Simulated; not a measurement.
# Surface energy of unrelaxed Fe(110) from the total energies of slabs of 4 to 10 layers

The surface energy of a metal enters estimates of crystal shape, of the work of brittle cleavage and of the wetting of one metal by another. A slab calculation gives it only as a small remainder: the energy of two faces has to be separated from a bulk energy thousands of times larger. For iron slabs cut along (110), three questions arise. What surface energy does a straight line through the slab energies give? Does the shorter incremental method, which uses only two slabs, do as well? And does the line predict a thicker slab that was kept out of the fit?

## The energy of a slab

Consider a slab of N layers with one atom a layer in the surface cell. Two approximations are made: the middle of the slab is bulk-like, and its two faces, each of area A, do not influence each other. Every added layer then costs the bulk energy e_b, and the faces add a constant:

E(N) = 2γA + N e_b

Subtracting a fixed reference energy e_ref for each layer leaves short numbers:

ΔE(N) = E(N) − N e_ref = 2γA + N (e_b − e_ref)

The intercept does not depend on the choice of e_ref, because the slope b = e_b − e_ref absorbs any error in it. With u and w the deviations of N and ΔE from their means, least squares gives

b = S_xy / S_xx, with S_xx = Σu² and S_xy = Σuw

2γA = mean(ΔE) − b · mean(N)

Suppose instead that the bulk energy is taken from a separate run and is too high by δ. The apparent surface energy then changes by −Nδ/2A, and so drifts steadily with thickness. This is why the slope is taken from the slabs themselves.

The incremental method does this with only two slabs, of N − m and N layers:

b_inc = [ΔE(N) − ΔE(N − m)] / m

2γ_inc A = ΔE(N) − N b_inc

An error δ in the energy difference enters the intercept as −Nδ/m. For neighbouring slabs, m = 1, it is multiplied by the full number of layers.

## The line for Fe(110)

The atoms sit on the sites of a bulk crystal with the measured lattice constant a, not one relaxed in PBE. This constant also fixes the cell area, through A = a²/√2. The energies come from spin-polarised plane-wave density-functional calculations with the PBE functional.

| quantity | symbol | value | unit | origin |
| --- | --- | --- | --- | --- |
| area of the surface cell (one atom a layer) | A | 5.824 | Å² | from the cell |
| layers of the withheld slab | N^* | 13 | – | setting of the series |
| reference energy a layer, taken off N times to keep the numbers short | e_ref | −4480.47 | eV | chosen round value near the bulk energy an atom |
| ΔE at 8 layers (from the table) | ΔE_8 | 1758.8 | meV | computed [1] |
| ΔE at 10 layers (from the table) | ΔE_10 | 1751.5 | meV | computed [1] |

[1] Computed: unnamed code, plane-wave DFT, PBE, built-in PAW.

Constants: e = 1.6022×10⁻¹⁹ C.

Slab energies less N e_ref; u = N less its mean, w = ΔE less its mean; the sums of the last two columns are S_xx and S_xy (computed: unnamed code, plane-wave DFT, PBE, built-in PAW):

| row | N | ΔE (meV) | u | w | u² | u·w |
| --- | --- | --- | --- | --- | --- | --- |
| 1 | 4 | 1770.1 | −2.6 | 6.18 | 6.760 | −16.068 |
| 2 | 5 | 1773.1 | −1.6 | 9.18 | 2.560 | −14.688 |
| 3 | 6 | 1766.1 | −0.6 | 2.18 | 0.360 | −1.308 |
| 4 | 8 | 1758.8 | 1.4 | −5.12 | 1.960 | −7.168 |
| 5 | 10 | 1751.5 | 3.4 | −12.42 | 11.560 | −42.228 |
| sum | 33 | 8819.6 |  |  | 23.200 | −81.460 |
| mean | 6.6 | 1763.92 |  |  |  |  |

The slope is

b = (−81.460 meV) / 23.200 = −3.511 meV a layer

and the intercept, the cost of two faces, is

2γA = 1763.92 − (−3.511) × 6.6 = 1787.09 meV

Half of this belongs to each surface atom:

γA = 1.78709 eV / 2 = 0.894 eV

Dividing by the area, with 1 eV = 1.6022×10⁻¹⁹ J and 1 Å² = 10⁻²⁰ m², gives

γ = 1.78709 / (2 × 5.824) × 1.6022×10⁻¹⁹ × 10²⁰ = 2.46 J/m²

Had e_ref been taken for the true bulk energy, the apparent γ would have fallen by about 0.03 J/m² between 4 and 10 layers.

## Scatter and standard error

Residuals of the line, ΔE less (intercept + slope × N) (arithmetic):

| N | ΔE | line | residual |
| --- | --- | --- | --- |
| 4 | 1770.1 | 1773.05 | −2.95 |
| 5 | 1773.1 | 1769.53 | 3.57 |
| 6 | 1766.1 | 1766.02 | 0.08 |
| 8 | 1758.8 | 1759.00 | −0.20 |
| 10 | 1751.5 | 1751.98 | −0.48 |

The scatter s is found by squaring the five residuals, adding them, dividing by 5 − 2 = 3 and taking the root. The result is s = 2.7 meV.

Nearly all of it comes from the slabs of 4 and 5 layers, which miss the line in opposite directions; the other three lie within 0.5 meV of it. A smooth curvature would not jump in this way. Electron standing waves across a thin film make the energy oscillate with thickness, and they are a plausible cause, though this is a conjecture.

If the deviations are treated as independent, the mean of ΔE has the error s/√n and the slope has the error s/√S_xx. The intercept lies a distance mean(N) from the centre of the data, so the two errors combine to

σ(2γA) = s √(1/n + mean(N)²/S_xx) = 2.7 × √(1/5 + 6.6²/23.200) = 2.7 × 1.441 = 3.89 meV

Converted as before, this is σ_γ = 0.0054 J/m².

The slab of three layers was left out because it is too thin to have a bulk-like middle. Its energy nevertheless lies only about 2 meV from the line, no further than the scatter. Slabs of one and two layers were also computed, though the table below does not list them. Both fall below the line by much more than the scatter, the single layer by far the most. The straight line therefore does not extend down to the thinnest films.

Further members of the series, neither fitted nor withheld (too thin for a bulk-like middle) (computed: unnamed code, plane-wave DFT, PBE, built-in PAW):

| N | ΔE (meV) | ΔE less the line (meV) |
| --- | --- | --- |
| 3 | 1774.7 | −1.8 |

## The incremental method

The two thickest fitted slabs give

b_inc = (1751.5 − 1758.8) / (10 − 8) = −3.650 meV a layer

2γ_inc A = 1751.5 − 10 × (−3.650) = 1788 meV

γ_inc = 1.788 / (2 × 5.824) × 1.6022×10⁻¹⁹ × 10²⁰ = 2.46 J/m²

This agrees with the fit, but the method owes the agreement to the choice of pair. From 4 to 5 layers ΔE rises by 3.0 meV; carried back to N = 0, that slope puts γ about 0.04 J/m² below the fitted value. From 5 to 6 layers ΔE falls by 7.0 meV, and γ comes out about 0.03 J/m² above it. Even for the pair of 8 and 10 layers, an error of 1 meV in the difference shifts the intercept by 5 meV.

## The slab of 13 layers

The line predicts

ΔE(13) = 1787.09 + (−3.511) × 13 = 1741.4 meV

so that the total energy is 13 e_ref + 1.7414 eV. The standard error follows as for the intercept, with the distance from the centre now 13 − 6.6 and the scatter of the new slab itself added:

σ_pred = 2.7 × √(1 + 1/5 + (13 − 6.6)²/23.200) = 4.6 meV

| quantity | estimate | reference | unit | estimate less reference |
| --- | --- | --- | --- | --- |
| ΔE of the slab of 13 layers | 1741.4 | 1738.8 (a) | meV | +2.6 |

(a) Full calculation of the withheld slab, by the program, plane-wave DFT, PBE, built-in PAW.

The reference is a full calculation of the withheld slab at the same level. The prediction is 2.6 meV too high, which is within its standard error, so the two agree. Within that error, the linear law found from 4 to 10 layers also describes the slab of 13.

The withheld slab also tests the incremental method. Continued from 10 layers, the slope of the pair of 8 and 10 layers predicts, in meV, 1751.5 − 3 × 3.650 = 1740.55, which is too high by 1740.55 − 1738.8 = 1.75. The pair thus comes closer than the five-slab line, but the two predictions differ by less than 1 meV, too little to rank the methods on one slab. The steps from 6 to 8 and from 8 to 10 layers give the same slope, which looks like convergence. From 10 to 13 layers, however, the slope is about −4.2 meV a layer, enough to raise γ_inc by nearly 0.01 J/m². The result of the incremental method therefore still depends on the pair chosen. An error of 1 meV in any one slab energy shifts the intercept of the five-slab line by less than 1 meV, but an error of that size in either energy of the pair of 8 and 10 layers shifts the pair's intercept by 4 or 5 meV. That is a reason to prefer the line, but the slab of 13 layers does not show it to be the more accurate.

## How far the surface energy can be trusted

The standard error of 0.0054 J/m² describes the fit, not the accuracy for a real iron surface. PBE tends to understate the surface energies of metals, so a correction for the functional would usually raise γ. Relaxing the outer layers would lower it, though only a little on a densely packed face such as this one. The value of 2.46 J/m² therefore belongs to the unrelaxed PBE slab at the measured lattice constant and at the settings used here. All the slabs share one mesh of k points, one plane-wave cutoff and one smearing width, so their scatter about the line cannot show how γ would shift with these settings. Every run also gave a warning that the exchange-correlation potential is rough where the electron density is thin, and the fit does not reveal what this does to γ. The small standard error must not be read as the distance from the surface energy of real iron.

The model itself fails when the slab is too thin to have a bulk-like middle and two independent faces, as with one and two layers here, or when the two faces differ; in the second case the intercept gives only the sum of their energies.

## A neighbouring quantity

The same line also yields the bulk energy of an iron atom, as the reference energy plus the slope. Comparing it with a separate calculation of the bulk crystal would test whether slab and bulk are sampled equally well in reciprocal space, provided that the crystal has the same lattice constant as the slabs and is computed with the same cutoff and smearing. If its lattice constant were relaxed in PBE instead, the difference would also contain the strain energy of the slabs. Unequal sampling is the usual source of the drift described above.

Measured cost of this study's runs, whether or not they are used above (SCF, PBE, spin-polarised, Fe, k-mesh 17×17×1, cutoff 420 eV):

| atoms | hardware | wall time |
| --- | --- | --- |
| 1 | 4 threads of Arm Neoverse N1, shared host | 37 s |
| 2 | 4 threads of Arm Neoverse N1, overloaded host | 1.7 min |
| 3 | 4 threads of Arm Neoverse N1, shared host | 1.8 min |
| 4 | 4 threads of Arm Neoverse N1, shared host | 2.6 min |
| 5 | 4 threads of Arm Neoverse N1, shared host | 3.4 min |
| 6 | 4 threads of Arm Neoverse N1, shared host | 4.7 min |
| 8 | 4 threads of Arm Neoverse N1, shared host | 6.9 min |
| 10 | 4 threads of Arm Neoverse N1, shared host | 11 min |
| 13 | 4 threads of Arm Neoverse N1, shared host | 16 min |
